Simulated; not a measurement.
# Settings and their price: Zr2CO2 MXene, 4 layers (80 atoms)

The cell holds 80 atoms: 16 C, 32 Zr and 32 O. Cell: a = 6.752 Å, b = 6.752 Å, c = 40.780 Å, α = 90.0°, β = 90.0°, γ = 120.0°. It derives from Zr2CO2 (Zr2CO2 MXene). 4 layers of Zr2CO2 MXene (a = 3.31 Å), 2 x 2 cells, biaxial strain +2 %, every second layer slid by 0.000 of a1 + 2 a2; facing planes 2.84, 2.72, 2.82 Å apart; 14 Å of vacuum. Regions: layer 1, 20 atoms (4 C, 8 Zr and 8 O); layer 2, 20 atoms (4 C, 8 Zr and 8 O); layer 3, 20 atoms (4 C, 8 Zr and 8 O); layer 4, 20 atoms (4 C, 8 Zr and 8 O). Vacuum lies along c.

Geometry: as built.

Reference run: Kohn-Sham DFT, PBE+D3(BJ), PAW (set soft_2), plane waves, cutoff 420 eV, k-mesh 2×2×1, fermi-dirac smearing of 0.025 eV.

```
r.m.s. force component                           : 0.4174 eV/Å
gap (highest filled to lowest empty level) : 0.7453 eV
SCF cycles                                       : 12
time                                             : 4.7 min on 4 threads of Arm Neoverse V2, shared host
```

Variants, in no order:
A. Γ point alone
B. dispersion D4
C. functional BLYP+D3(BJ)

Q: Order the variants from the smallest to the largest r.m.s. change of the forces.

B, C, A.

| variant | Δ force, r.m.s. (meV/Å) | share of r.m.s. force (%) |
| --- | --- | --- |
| B. dispersion D4 | 19.8 | 4.74 |
| C. functional BLYP+D3(BJ) | 97.2 | 23.3 |
| A. Γ point alone | 177 | 42.4 |

The cell is under 6 Å thick along two periodic directions, so every atom has periodic images of itself close by, which move with it and show among its neighbours and in g(r).

[Logs are printed without paths, hosts, clocks, repeated set-up lines and the standing remarks that a program may print on its own settings, such as how far it seeks lower states.]

[Hosts, paths, dates, database ids (printed as entryN), source tags and the programs' standing remarks are cut or masked in the printed files.]
